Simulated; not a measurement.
# SrHfO3 (model cell, started as cubic perovskite with Hf in the octahedra), mode at q = (-0.5, -0.5, -0.5) of 175.8i cm⁻¹, pattern of space group no. 74: energy from the parent against largest atomic shift, fitted and tested on a withheld row

System: SrHfO3 (model cell, started as cubic perovskite with Hf in the octahedra), mode at q = (-0.5, -0.5, -0.5) of 175.8i cm⁻¹, pattern of space group no. 74, 2 Sr, 2 Hf and 6 O in the cell. Cell as run: a = 5.807, b = 5.807, c = 5.807 Å, angles 90.0, 60.0, 60.0°, 10 atoms. From the study “SrHfO3 (model cell, started as cubic perovskite with Hf in the octahedra): a soft mode frozen in”.

Method: DFT PBEsol, scalar-relativistic, plane waves, PAW; PAW set soft_1. Settings shared by all rows: cutoff 420 eV. Each path keeps the symmetry of its pattern, so a lower phase may lie along a pattern not tried. Spin-orbit coupling is left out, which can matter for the heavy elements here. The starting cell was built on a prototype and not taken from a measurement, so the phase need not exist.

Computed values, one withheld:

```
largest atomic shift (Å)  energy from the parent (meV/atom)
                       0                               0.00
                    0.04                              -0.58
                    0.08                              -2.29
                    0.14                              -6.74
                    0.22                             -15.28
                    0.32                                  ?
                    0.45                             -35.17
                     0.6                             -14.11
```

Q: Choose a law, fit it, and give the withheld energy from the parent (largest atomic shift = 0.32 Å).

**Law.** Measured from the parent, where it is zero, the energy is expanded in even powers of the amplitude, as for a mode whose two signs are alike. In symbols, E = c2 u² + c4 u⁴ + c6 u⁶, with energy from the parent in meV/atom.

**Fit.** Least squares on 6 rows gives c2 = -362.612, c4 = 977.538 and c6 = -219.881.

```
largest atomic shift (Å)  computed      fit  computed − fit
                    0.04     -0.58   -0.578          -0.002
                    0.08     -2.29   -2.281          -0.009
                    0.14     -6.74   -6.733          -0.007
                    0.22    -15.28  -15.285           0.005
                    0.45    -35.17  -35.170           0.000
                     0.6    -14.11  -14.110           0.000
```

The quadratic term is negative, so the parent is unstable along this mode; the fit's minimum lies at u = 0.446 Å, 35.2 meV/atom down.

**Prediction.** At largest atomic shift = 0.32 Å the law predicts -27.117 meV/atom. The computed value is -27.07 meV/atom, 0.047 above the prediction (0.2 % of it). The row lies between fitted rows, so this is an interpolation. The miss is 9 times the rms residual of the fit, 0.005.

Measured cost of this study's runs, whether or not they are used above (PBEsol, SrHfO3, cutoff 420 eV), all on 8 threads of Intel Xeon at 2.70GHz, shared host:

| run | atoms | k-mesh | q-mesh | runs | wall time |
| --- | --- | --- | --- | --- | --- |
| SCF | 5 | 4×4×4 | – | 1 | 1.3 s |
| cell relaxation | 5 | 6×6×6 | – | 1 | 4.7 s |
| cell relaxation | 5 | 8×8×8 | – | 1 | 4.8 s |
| DFPT phonons | 5 | 8×8×8 | – | 1 | 58 s |
| DFPT phonons | 5 | 8×8×8 | 4×4×4 | 1 | 11 min |
| SCF | 10 | 6×6×6 | – | 24 | 3 to 9 s each |
| cell relaxation | 10 | 6×6×6 | – | 4 | 8.9 to 38 s each |
| DFPT phonons | 10 | 6×6×6 | – | 2 | 4.9 to 6.1 min each |

[Logs are printed without paths, hosts, clocks, repeated set-up lines and the standing remarks that a program may print on its own settings, such as how far it seeks lower states.]

[Hosts, paths, dates, database ids (printed as entryN), source tags and the programs' standing remarks are cut or masked in the printed files.]
